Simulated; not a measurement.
# Interface layers in Ti/LiH/Ti, part 5 of 6

The clean Ti/LiH/Ti junction against two with a changed interface. Both electrodes are Ti hcp(0001); the barrier is LiH rock salt(111) (Li and Li faces). In the first transport cell, after relaxation, the nearest pair of electrode and barrier is Ti–Li at 3.14 Å, at a slant, at the lower face and Ti–Li at 3.15 Å, at a slant, at the upper one. Added layers are forced onto the same net, whatever their own spacing. All share a net of side 2.883 Å, which strains the lower electrode by -1.6 % and the barrier by +1.7 %, against typed lattice constants near PBE's. The first steps treat the bulk electrodes alone.

PBE DFT, plane waves, PAW files (the session's first sound run).

So far, transmission at the Fermi level (a spin, zone mean): step 4 (the open system: T(E), inserted clean, atomic planes in the barrier 9) 1.4e-4; step 5 (conductance, inserted clean, atomic planes in the barrier 9) 1.5e-4.

## Step 7: T(E) of the junction, inserted 1 monolayer of Ru at the left face, gap between the electrodes 16.41 Å

This step: PBE DFT, plane waves, PAW files; ballistic transmission by layer matching between semi-infinite leads.

System of this step: Ti/1 monolayer of Ru/LiH/Ti. The cell holds 32 atoms: 22 Ti, 1 Ru, 5 Li and 4 H. Its edges and angles: a = 2.883 Å, b = 2.883 Å, c = 77.585 Å, α = 90.0°, β = 90.0°, γ = 120.0°. Regions: left electrode, 11 atoms (11 Ti); barrier, 10 atoms (1 Ru, 5 Li and 4 H); right electrode, 11 atoms (11 Ti). Vacuum lies along c.

A wide window again for the changed junction, to set beside the clean one.

input.yaml

```yaml
crystal:
  lattice:
    - [2.883, 0.0, 0.0]
    - [-1.4415, 2.4967512391, 0.0]
    - [0.0, 0.0, 77.584827474]
  atoms:
    - { symbol: Ti, position: [0.0, 0.0, 0.0902238263] }
    - { symbol: Ti, position: [0.33333333, 0.66666667, 0.1207062132] }
    - { symbol: Ti, position: [0.0, 0.0, 0.1511886001] }
    - { symbol: Ti, position: [0.33333333, 0.66666667, 0.1816709869] }
    - { symbol: Ti, position: [0.0, 0.0, 0.2121533738] }
    - { symbol: Ti, position: [0.33333333, 0.66666667, 0.2426357607] }
    - { symbol: Ti, position: [0.0, 0.0, 0.2731181475] }
    - { symbol: Ti, position: [0.33333333, 0.66666667, 0.3036005344] }
    - { symbol: Ti, position: [0.0, 0.0, 0.3340829213] }
    - { symbol: Ti, position: [0.33333333, 0.66666667, 0.3645653081] }
    - { symbol: Ti, position: [0.0, 0.0, 0.3947517083] }
    - { symbol: Ru, position: [0.33333333, 0.66666667, 0.418943527] }
    - { symbol: Li, position: [0.33333333, 0.66666667, 0.4516740323] }
    - { symbol: H, position: [0.66666667, 0.33333333, 0.4661639629] }
    - { symbol: Li, position: [0.0, 0.0, 0.4816501933] }
    - { symbol: H, position: [0.33333333, 0.66666667, 0.4963065701] }
    - { symbol: Li, position: [0.66666667, 0.33333333, 0.5114999103] }
    - { symbol: H, position: [0.0, 0.0, 0.5262858127] }
    - { symbol: Li, position: [0.33333333, 0.66666667, 0.541413547] }
    - { symbol: H, position: [0.66666667, 0.33333333, 0.5564485879] }
    - { symbol: Li, position: [0.0, 0.0, 0.571753087] }
    - { symbol: Ti, position: [0.33333333, 0.66666667, 0.6062889536] }
    - { symbol: Ti, position: [0.66666667, 0.33333333, 0.6354346919] }
    - { symbol: Ti, position: [0.33333333, 0.66666667, 0.6659170787] }
    - { symbol: Ti, position: [0.66666667, 0.33333333, 0.6963994656] }
    - { symbol: Ti, position: [0.33333333, 0.66666667, 0.7268818525] }
    - { symbol: Ti, position: [0.66666667, 0.33333333, 0.7573642393] }
    - { symbol: Ti, position: [0.33333333, 0.66666667, 0.7878466262] }
    - { symbol: Ti, position: [0.66666667, 0.33333333, 0.8183290131] }
    - { symbol: Ti, position: [0.33333333, 0.66666667, 0.8488113999] }
    - { symbol: Ti, position: [0.66666667, 0.33333333, 0.8792937868] }
    - { symbol: Ti, position: [0.33333333, 0.66666667, 0.9097761737] }
kpoints:
  mp_grid: { grid: [12, 12, 1] }
scf:
  occupations: { method: fermi_dirac, width: 0.1 }
  max_iter: 150
hamiltonian:
  xc: pbe
output:
  transmission:
    kmesh: [18, 18]
    e_range: [-2.5, 2.5]
    de: 0.1
    leads: [[4, 6], [26, 28]]
  dos: { projected: true, e_range: [-6, 5], de: 0.05 }
  write_potential: true
  write_density: true
  volumetric_format: npy
  elf: true
```

Command:

```
$ dft run input.yaml --threads 4 --pin off --max-ram 10240MiB --backend cpu --events-out ev --progress --plain --runs-dir out
```

Numbers of over 12 decimals in the logs are rounded to 6 here.

The log of the run:

```text
[...]
Crystal: 32 atoms, lattice volume = 558.466 Å³
Basis set: ecut = 420 eV, 10915 PW (Γ)
Bands: 182, of which v1, the nominal top of the filled ones, is band 150 counted from 1 (149 counted from 0)
Symmetry: 6 space group operations
[...]
k-points: 19 of 144 (time reversal used)
[...]
SCF iter   1: F=—  HF=-61960.157535 eV  |F-HF|=—  |Δ(HF+E_count)|=         —  Δρ=2.12e-2  dr2=3.58e2  ethr=1.77e-3  ⟨swp⟩=11.2  Hψ=14979  notcnv=0
[...]
SCF iter  11: F=-61959.394535 eV  HF=-61959.394535 eV  |F-HF|=4.71e-9  |Δ(HF+E_count)|=   3.27e-9  Δρ=8.32e-7  dr2=8.88e-9  ethr=3.34e-11  ⟨swp⟩=20.3  Hψ=9243  notcnv=0
SCF 1 converged in 11 iterations: F = -61959.394535 eV  dr2 = 8.88e-9
[...]
transmission: 224 of 2220 steps passed
transmission: 444 of 2220 steps passed
[...]
transmission: 2220 of 2220 steps passed
[...]
SCF converged after 11 iterations
Free energy (F): -61959.394535 eV
[...]
Internal energy: -61958.355906 eV  (E = F + TS)
E sigma→0 (E₀):  -61958.875220 eV
Entropy (-TS):   -1.038629 eV (-32.457 meV/atom)
Fermi energy:    9.501379 eV
[...]
--- Band table (eV; the first three rows and the last of 19) ---
  k-point 0: bands = [... 146 lower, 10.0077, 10.0509, 10.1214, 10.1705, 10.1977, 10.2583, 10.2583, 10.2595, ... 28 higher]
  k-point 1: bands = [... 146 lower, 9.9587, 9.9674, 9.9783, 9.9784, 10.0022, 10.0385, 10.1113, 10.1325, ... 28 higher]
  k-point 2: bands = [... 146 lower, 9.6081, 9.6172, 9.6670, 9.6693, 9.7361, 9.7522, 9.8271, 9.8320, ... 28 higher]
  k-point 18: bands = [... 146 lower, 8.8478, 9.1708, 9.3389, 9.3420, 9.3765, 9.3846, 9.3893, 9.4066, ... 28 higher]
--- Transmission ---
  basis      : 61 plane waves across, 60 finite elements along
  points     : 37, standing for a mesh of 18 x 18
[...]
channels       : 6.666667e-1 a spin
[...]
slowest decay  : 0.0463 /Å at (0.2222, 0.2222)
[...]
channels       : 6.666667e-1 a spin
[...]
slowest decay  : 0.0493 /Å at (0.2222, 0.2222)
  junction   : crystal 0 to crystal 1, 18.34 to 55.91 Å
    transmission   : 1.489701e-4 a spin
[...]
```

Elapsed: 4 min, on 4 threads of Arm Neoverse V1, shared host; peak memory 3.5 GiB; 16 min of CPU time.

This step gave:

| Item | Value |
| --- | --- |
| free energy | -61959.3945 eV |
| Fermi energy | 9.501 eV |
| transmission at the Fermi level (a spin, zone mean) | 1.49e-4 |
| channels of the lower lead | 0.6667 |
| channels of the upper lead | 0.6667 |
| potential step in the lower lead | 50.2 meV |
| potential step in the upper lead | 20.8 meV |

One spin. Transmission, zone mean against energy, zero at the Fermi level:

```csv
energy (eV),"transmission, zone mean"
-2.50,5.9e-4
-2.30,5.5e-4
-2.00,3.8e-4
-1.80,3.7e-4
-1.50,2.7e-5
-1.30,1.8e-4
-1.10,0.00241
-0.80,3.1e-4
-0.60,5.1e-4
-0.40,5.4e-5
-0.10,1.2e-4
0.00,1.5e-4
0.10,4.1e-5
0.40,0.00138
0.60,0.00550
0.80,0.0543
1.10,0.0827
1.30,0.102
1.40,0.158
1.50,0.139
1.80,0.0539
2.00,0.0590
2.20,0.0863
2.30,0.0304
2.40,0.0965
2.50,0.0713
```

One spin. Open channels, zone mean against energy, zero at the Fermi level:

```csv
energy (eV),lower lead,upper lead
-2.50,0.796,0.796
-2.30,0.806,0.806
-2.00,0.741,0.741
-1.80,0.75,0.75
-1.50,0.571,0.534
-1.30,0.590,0.590
-1.10,0.892,0.892
-0.80,1.51,1.51
-0.60,1.25,1.27
-0.40,0.611,0.611
-0.10,0.630,0.630
0.00,0.667,0.667
0.10,0.778,0.778
0.40,1.23,1.23
0.60,1.31,1.31
0.80,1.16,1.16
1.10,1.08,1.01
1.30,1.24,1.24
1.50,1.15,1.16
1.80,1.13,1.13
2.00,1.17,1.17
2.30,1.17,1.17
2.50,1.04,1.04
```

Transmission over k1 and k2. At 0.0000 eV from the Fermi level; zeros and values more than six decades under the largest are shown at that floor.

log10 of the mean of each cell; the least values stand at a floor. Values, 12 rows by 16 columns:
```
-8.5 -8.5 -8.5 -8.5 -8.5 -8.5 -8.5 -8.5 -8.5 -8.5 -4.7 -4.5 -5.5 -5.4 -4.5 -4.7
-8.5 -8.5 -8.5 -8.5 -8.5 -8.5 -8.5 -8.5 -8.5 -8.5 -5.2 -4.9 -5.4 -5.8 -5.8 -4.7
-6.2 -8.5 -8.5 -8.5 -8.5 -3.2 -3.3 -3.0 -8.5 -8.5 -8.5 -6.6 -6.3 -5.5 -5.6 -5.6
-6.6 -8.5 -8.5 -8.5 -3.0 -2.8 -3.2 -3.0 -3.4 -2.8 -8.5 -8.5 -6.8 -5.8 -4.5 -4.4
-8.5 -8.5 -8.5 -8.5 -3.0 -3.2 -3.9 -3.8 -4.0 -3.6 -3.0 -3.3 -8.5 -8.5 -8.5 -8.5
-8.5 -8.5 -8.5 -8.5 -3.3 -3.3 -3.8 -4.0 -4.1 -3.9 -3.3 -3.2 -8.5 -8.5 -8.5 -8.5
-8.5 -8.5 -8.5 -8.5 -8.5 -2.9 -3.1 -3.8 -4.0 -3.9 -3.9 -3.0 -3.0 -8.5 -8.5 -8.5
-5.4 -4.4 -4.6 -8.5 -8.5 -8.5 -3.5 -2.8 -3.6 -4.0 -3.9 -2.9 -3.0 -8.5 -8.5 -8.5
-5.9 -5.4 -5.6 -5.4 -6.4 -7.1 -8.5 -8.5 -3.7 -2.8 -2.9 -3.0 -8.5 -8.5 -8.5 -8.5
-6.1 -5.3 -5.7 -5.9 -5.4 -5.8 -8.5 -8.5 -8.5 -8.5 -8.5 -8.5 -8.5 -8.5 -8.5 -8.5
-5.4 -4.5 -4.8 -5.5 -5.6 -4.4 -4.9 -8.5 -8.5 -8.5 -8.5 -8.5 -8.5 -8.5 -8.5 -8.5
-8.5 -5.4 -4.9 -5.8 -5.7 -4.9 -5.4 -8.5 -8.5 -8.5 -8.5 -6.6 -6.3 -6.8 -8.5 -8.5
```
Columns: k1 (b1) from -0.5 to 0.444; rows upwards: k2 (b2) from -0.5 to 0.444.

Open channels of the lower lead over k1 and k2. At 0.0000 eV from the Fermi level.

Ten even steps from '0' (0.00) to '9' (2.00):
```
000000000000999990
000000000000999999
000000000000099999
900000000000099999
900000999000009999
000009555590000099
000009599959000000
000009599995900000
000000599999500000
000000959999590000
000000095999590000
099000009555590000
999990000099900000
999999000000000000
099999000000000000
099999900000000000
009999900000000000
000099000000099000
```
Columns: k1 (b1) from -0.5 to 0.444; rows upwards: k2 (b2) from -0.5 to 0.444.

Projected DOS an atom over height of the atomic layer and energy from the Fermi level. Layers: Ti Ti Ti Ti Ti Ti Ti Ti Ti Ti Ti Ru Li H Li H Li H Li H Li Ti Ti Ti Ti Ti Ti Ti Ti Ti Ti Ti; projections on atoms miss part of the total, and the computed bands can run out at the top of the range; a column is the mean of 2 neighbouring layers, the last of those left over.

Values in states/eV, 22 rows by 16 columns, each cell a mean:
```
1.92 1.06 0.92 0.90 1.19 1.22 0.07 0.01 0.00 0.01 0.82 1.00 0.95 0.95 1.09 1.95
1.42 0.78 0.75 0.75 0.88 0.64 0.03 0.00 0.00 0.01 0.85 1.01 0.78 0.75 0.77 1.39
1.32 1.61 1.67 1.66 1.55 1.35 0.02 0.00 0.00 0.01 0.58 1.30 1.58 1.65 1.56 1.32
1.86 1.77 1.65 1.72 1.63 1.83 0.02 0.00 0.00 0.01 0.57 1.34 1.65 1.63 1.76 1.83
1.33 1.12 1.20 1.12 1.45 2.11 0.02 0.00 0.01 0.06 1.50 1.62 1.26 1.22 1.15 1.37
0.90 0.96 1.00 1.03 1.01 1.06 0.01 0.00 0.00 0.03 0.80 1.02 0.96 0.99 0.97 0.90
1.11 1.37 1.35 1.36 1.16 0.95 0.01 0.00 0.00 0.01 0.43 1.18 1.38 1.36 1.39 1.12
1.22 1.20 1.23 1.22 1.25 1.69 0.06 0.01 0.00 0.01 0.55 1.29 1.21 1.23 1.19 1.22
0.94 1.00 1.02 0.97 1.01 1.33 0.08 0.01 0.00 0.01 0.45 1.09 1.03 1.01 1.01 0.94
0.72 0.95 0.89 0.95 0.78 1.46 0.05 0.01 0.00 0.01 0.32 0.98 0.91 0.91 0.95 0.74
0.49 0.64 0.66 0.64 0.57 1.75 0.05 0.01 0.01 0.01 0.23 0.62 0.65 0.66 0.63 0.48
0.34 0.39 0.40 0.38 0.38 1.11 0.13 0.25 0.28 0.14 0.18 0.37 0.38 0.38 0.37 0.33
0.26 0.30 0.29 0.30 0.31 1.77 0.09 0.21 0.29 0.20 0.17 0.29 0.30 0.30 0.30 0.27
0.21 0.24 0.24 0.24 0.25 1.17 0.18 0.21 0.21 0.22 0.15 0.24 0.24 0.25 0.25 0.22
0.18 0.21 0.21 0.21 0.22 1.03 0.36 0.28 0.20 0.36 0.13 0.20 0.20 0.20 0.20 0.18
0.16 0.17 0.18 0.17 0.18 0.69 0.29 0.22 0.22 0.27 0.13 0.18 0.18 0.18 0.18 0.16
0.14 0.15 0.15 0.15 0.15 0.23 0.35 0.24 0.29 0.31 0.11 0.14 0.15 0.15 0.15 0.13
0.11 0.12 0.12 0.13 0.13 0.16 0.32 0.26 0.28 0.28 0.10 0.13 0.13 0.13 0.13 0.12
0.09 0.11 0.11 0.11 0.11 0.13 0.31 0.34 0.32 0.27 0.09 0.11 0.11 0.11 0.10 0.09
0.07 0.09 0.09 0.09 0.08 0.10 0.26 0.27 0.27 0.24 0.08 0.09 0.08 0.09 0.09 0.06
0.04 0.08 0.06 0.07 0.06 0.08 0.21 0.20 0.20 0.20 0.06 0.07 0.07 0.07 0.07 0.04
0.01 0.05 0.05 0.04 0.05 0.05 0.18 0.17 0.17 0.19 0.05 0.04 0.05 0.05 0.05 0.02
```
Columns: height of the atomic layer (Å) from 8.18 to 69.4 (not evenly spaced); rows upwards: energy from the Fermi level (eV) from -6 to 0.15.

Electrostatic potential energy in the ca plane at fractional y = 0.667, with atoms of Ti and Ru and Li and H within 0.2 Å of it. With pseudopotentials it is smooth inside the atoms' cores, unlike the true potential.

Values in eV, 5 rows by 16 columns, each cell a mean:
```
  8   9   2  -3   8  10  11  10  10   7   8   8   7  10  10  10
  0   5   5   2   1   1  10   7  10   8   9   9   8  10   7  10
-23 -11   9   8 -31 -32   7 -13   6  10   5   4  10   7 -13   7
-26 -14  10   9 -35 -36   5 -20   5  10  -1  -2  10   6 -20   6
 -9   0   7   4 -10 -10  10   3   9   9   9   9   9   9   3   9
```
Columns run along c (16.0 Å, from fractional 0.36 to 0.56 of the cell; values clipped at the 3rd and 97th percentile), rows up along a (2.9 Å). Atoms in or near the plane, at fractional coordinates: Ti at (0.36, 0.33), Ru at (0.42, 0.33), Li at (0.45, 0.33), H at (0.50, 0.33), Li at (0.54, 0.33).

ELF in the ca plane at fractional y = 0.667, with atoms of Ti and Ru and Li and H within 0.2 Å of it. It is the smooth field of the valence electrons, not physical close to the nuclei.

Values in units of 1e-1, 5 rows by 16 columns, each cell a mean:
```
2.5 3.0 2.5 2.3 3.0 3.3 2.3 2.3 2.7 2.7 3.1 1.9 7.8 4.1 0.6 1.4
2.2 2.5 1.7 2.3 2.1 2.2 2.3 1.7 3.0 3.0 2.8 0.8 5.0 3.3 2.9 5.6
4.8 3.3 4.7 4.0 4.3 4.2 3.9 3.6 4.8 5.8 2.3 4.6 1.7 1.3 7.8 9.8
4.0 3.8 6.2 4.5 4.1 4.1 4.5 4.4 4.8 5.2 2.2 6.6 2.2 1.1 8.4 9.9
3.4 2.5 1.9 2.6 2.7 2.7 2.6 1.8 3.7 4.3 2.5 0.8 3.0 2.5 4.9 8.0
```
Columns run along c (16.0 Å, from fractional 0.30 to 0.51 of the cell), rows up along a (2.9 Å). Atoms in or near the plane, at fractional coordinates: Ti at (0.36, 0.33), Ru at (0.42, 0.33), Li at (0.45, 0.33), H at (0.50, 0.33).

Valence density in the ca plane at fractional y = 0.667, with atoms of Ti and Ru and Li and H within 0.2 Å of it. It is the smooth field of the valence electrons, not physical close to the nuclei.

Ten steps, logarithmic in the rise over the least value, from '0' (0.05 × 1e0 e/Å³) to '9' (9.38 × 1e0 e/Å³), each cell a mean:
```
12221123432223221000001111000000000111000111
12221123432223221000001111000000000111000111
24432122332345532100000110000111000011000011
57863222223578863102430000001332100000144100
79985222223699984115872000012453100000488400
79985222223699984216982000012454200000588400
58863222223578863102540000002332100000154100
24432122333345532100000110000111000011000011
```
Columns run along c (16.0 Å, from fractional 0.36 to 0.56 of the cell), rows up along a (2.9 Å). Atoms in or near the plane, at fractional coordinates: Ti at (0.36, 0.33), Ru at (0.42, 0.33), Li at (0.45, 0.33), H at (0.50, 0.33), Li at (0.54, 0.33).

At the Fermi level the transmission is 1.5e-4, as a zone mean for one spin on this coarse mesh. In the worse lead the potential repeats within 50 meV, which the program flags as too much for a lead, so G carries that doubt.

## Step 8: Conductance, inserted 1 monolayer of Ru at the left face, gap between the electrodes 16.41 Å

The conductance of the changed junction, on the mesh and energies of the first conductance run.

Changes to input.yaml since step 7:

```diff
@@ -47,10 +47,5 @@
   transmission:
-    kmesh: [18, 18]
-    e_range: [-2.5, 2.5]
-    de: 0.1
+    kmesh: [36, 36]
+    e_range: [-0.26, 0.27]
+    de: 0.0375
     leads: [[4, 6], [26, 28]]
-  dos: { projected: true, e_range: [-6, 5], de: 0.05 }
-  write_potential: true
-  write_density: true
-  volumetric_format: npy
-  elf: true
```

The log of the run:

```text
[...]
Crystal: 32 atoms, lattice volume = 558.466 Å³
Basis set: ecut = 420 eV, 10915 PW (Γ)
Bands: 182, of which v1, the nominal top of the filled ones, is band 150 counted from 1 (149 counted from 0)
Symmetry: 6 space group operations
[...]
k-points: 19 of 144 (time reversal used)
[...]
SCF iter   1: F=—  HF=-61960.157535 eV  |F-HF|=—  |Δ(HF+E_count)|=         —  Δρ=2.12e-2  dr2=3.58e2  ethr=1.77e-3  ⟨swp⟩=11.2  Hψ=14979  notcnv=0
[...]
SCF iter  11: F=-61959.394535 eV  HF=-61959.394535 eV  |F-HF|=4.71e-9  |Δ(HF+E_count)|=   3.27e-9  Δρ=8.32e-7  dr2=8.88e-9  ethr=3.34e-11  ⟨swp⟩=20.3  Hψ=9243  notcnv=0
SCF 1 converged in 11 iterations: F = -61959.394535 eV  dr2 = 8.88e-9
[...]
transmission: 764 of 7620 steps passed
transmission: 1528 of 7620 steps passed
[...]
transmission: 7620 of 7620 steps passed
SCF converged after 11 iterations
Free energy (F): -61959.394535 eV
[...]
Internal energy: -61958.355906 eV  (E = F + TS)
E sigma→0 (E₀):  -61958.875220 eV
Entropy (-TS):   -1.038629 eV (-32.457 meV/atom)
Fermi energy:    9.501379 eV
[...]
--- Band table (eV; the first three rows and the last of 19) ---
  k-point 0: bands = [... 146 lower, 10.0077, 10.0509, 10.1214, 10.1705, 10.1977, 10.2583, 10.2583, 10.2595, ... 28 higher]
  k-point 1: bands = [... 146 lower, 9.9587, 9.9674, 9.9783, 9.9784, 10.0022, 10.0385, 10.1113, 10.1325, ... 28 higher]
  k-point 2: bands = [... 146 lower, 9.6081, 9.6172, 9.6670, 9.6693, 9.7361, 9.7522, 9.8271, 9.8320, ... 28 higher]
  k-point 18: bands = [... 146 lower, 8.8478, 9.1708, 9.3389, 9.3420, 9.3765, 9.3846, 9.3893, 9.4066, ... 28 higher]
--- Transmission ---
  basis      : 61 plane waves across, 60 finite elements along
  points     : 127, standing for a mesh of 36 x 36
[...]
filled         : 34.9 meV under the level at which it is neutral
    channels       : 6.296296e-1 a spin
[...]
slowest decay  : 0.0265 /Å at (0.1944, 0.0278)
[...]
filled         : 37.0 meV under the level at which it is neutral
    channels       : 6.203704e-1 a spin
[...]
slowest decay  : 0.0225 /Å at (0.1944, 0.0278)
  junction   : crystal 0 to crystal 1, 18.34 to 55.91 Å
    transmission   : 8.978969e-5 a spin
[...]
resistance     : 8.8489e0 Ω µm² beyond half of each lead's own
```

Wall time 5.4 min (4 threads); peak memory 3 GiB; 20 min of CPU time.

Numbers from this step:

```
transmission at the Fermi level (a spin, zone mean) : 8.98e-5
channels of the lower lead                          : 0.6296
channels of the upper lead                          : 0.6204
junction conductance                                : 1.13e11 S/m²
error estimates by source, in the log's order       : 4.9, 9, 32.2, 106.5, 7.7 %
resistance-area product beyond the leads            : 8.849 Ω um²
```

One spin. The transmission, zone mean by energy, zero at the Fermi level:

```csv
energy (eV),"transmission, zone mean"
-0.260,6.8e-5
-0.223,7.0e-5
-0.185,7.4e-5
-0.147,9.3e-5
-0.110,1.1e-4
-0.072,9.2e-5
-0.035,1.0e-4
0.003,9.0e-5
0.040,9.2e-5
0.077,4.9e-5
0.115,6.6e-5
0.152,8.6e-5
0.190,0.00117
0.228,5.5e-4
0.265,3.7e-4
```

One spin. Table of open channels, zone mean by energy, zero at the Fermi level:

```csv
energy (eV),lower lead,upper lead
-0.260,0.5,0.5
-0.223,0.537,0.509
-0.185,0.556,0.560
-0.147,0.600,0.582
-0.110,0.630,0.606
-0.072,0.574,0.593
-0.035,0.579,0.583
0.003,0.630,0.620
0.040,0.676,0.671
0.077,0.722,0.704
0.115,0.824,0.824
0.152,0.898,0.889
0.190,1.04,1.02
0.228,1.16,1.15
0.265,1.28,1.27
```

Transmission over k1 and k2. At 0.0025 eV from the Fermi level; zeros and values more than six decades under the largest are shown at that floor.

log10 of the mean of each cell; the least values stand at a floor. Values, 12 rows by 16 columns:
```
-8.5 -8.5 -8.5 -8.5 -7.1 -8.5 -8.5 -8.5 -8.5 -8.5 -4.8 -4.9 -5.6 -5.3 -4.7 -5.5
-8.5 -8.5 -8.5 -8.5 -8.5 -8.5 -8.5 -8.5 -8.5 -8.5 -5.2 -5.1 -5.5 -6.1 -5.4 -4.9
-6.2 -8.5 -8.5 -8.5 -8.5 -8.5 -8.5 -8.5 -8.5 -8.5 -8.5 -6.0 -6.1 -5.6 -5.6 -5.8
-6.3 -8.5 -8.5 -8.5 -3.2 -2.9 -3.2 -3.1 -3.2 -3.5 -8.5 -8.5 -6.4 -5.4 -4.6 -4.8
-8.5 -8.5 -8.5 -8.5 -3.1 -3.8 -4.1 -4.0 -3.9 -3.3 -3.4 -8.5 -8.5 -8.5 -8.5 -8.5
-8.5 -8.5 -8.5 -8.5 -3.2 -3.3 -3.9 -4.0 -4.0 -4.0 -3.2 -3.3 -8.5 -8.5 -8.5 -8.5
-8.5 -8.5 -8.5 -8.5 -8.5 -3.1 -3.6 -3.9 -4.0 -3.8 -4.2 -3.0 -8.5 -8.5 -8.5 -8.5
-5.6 -4.6 -5.3 -8.5 -8.5 -8.5 -3.4 -3.1 -3.9 -4.1 -4.0 -2.9 -8.5 -8.5 -8.5 -8.5
-5.6 -5.2 -5.2 -5.7 -7.1 -8.5 -8.5 -8.5 -3.2 -3.1 -3.0 -3.3 -8.5 -8.5 -8.5 -7.1
-5.7 -5.5 -6.1 -6.0 -5.4 -6.0 -8.5 -8.5 -8.5 -8.5 -8.5 -8.5 -8.5 -8.5 -8.5 -8.5
-5.6 -4.6 -5.5 -5.9 -5.4 -4.6 -8.5 -8.5 -8.5 -8.5 -8.5 -8.5 -8.5 -8.5 -8.5 -8.5
-8.5 -5.3 -5.1 -5.7 -5.5 -4.9 -8.5 -8.5 -8.5 -8.5 -8.5 -6.3 -6.6 -6.5 -8.5 -8.5
```
Columns: k1 (b1) from -0.5 to 0.472; rows upwards: k2 (b2) from -0.5 to 0.472.

G = 1.1e11 S/m² (1/G = 8.85 Ω µm²), 0.58 times the clean junction, a change inside the error estimates. The largest error estimate is 106 %, from the leads' potential steps. In the worse lead the potential repeats within 50 meV, which the program flags as too much for a lead, so G carries that doubt.

(Continued in part 6 of 6.)

[Logs are printed without paths, hosts, clocks, repeated set-up lines and the standing remarks that a program may print on its own settings, such as how far it seeks lower states.]

[Hosts, paths, dates, database ids (printed as entryN), source tags and the programs' standing remarks are cut or masked in the printed files.]
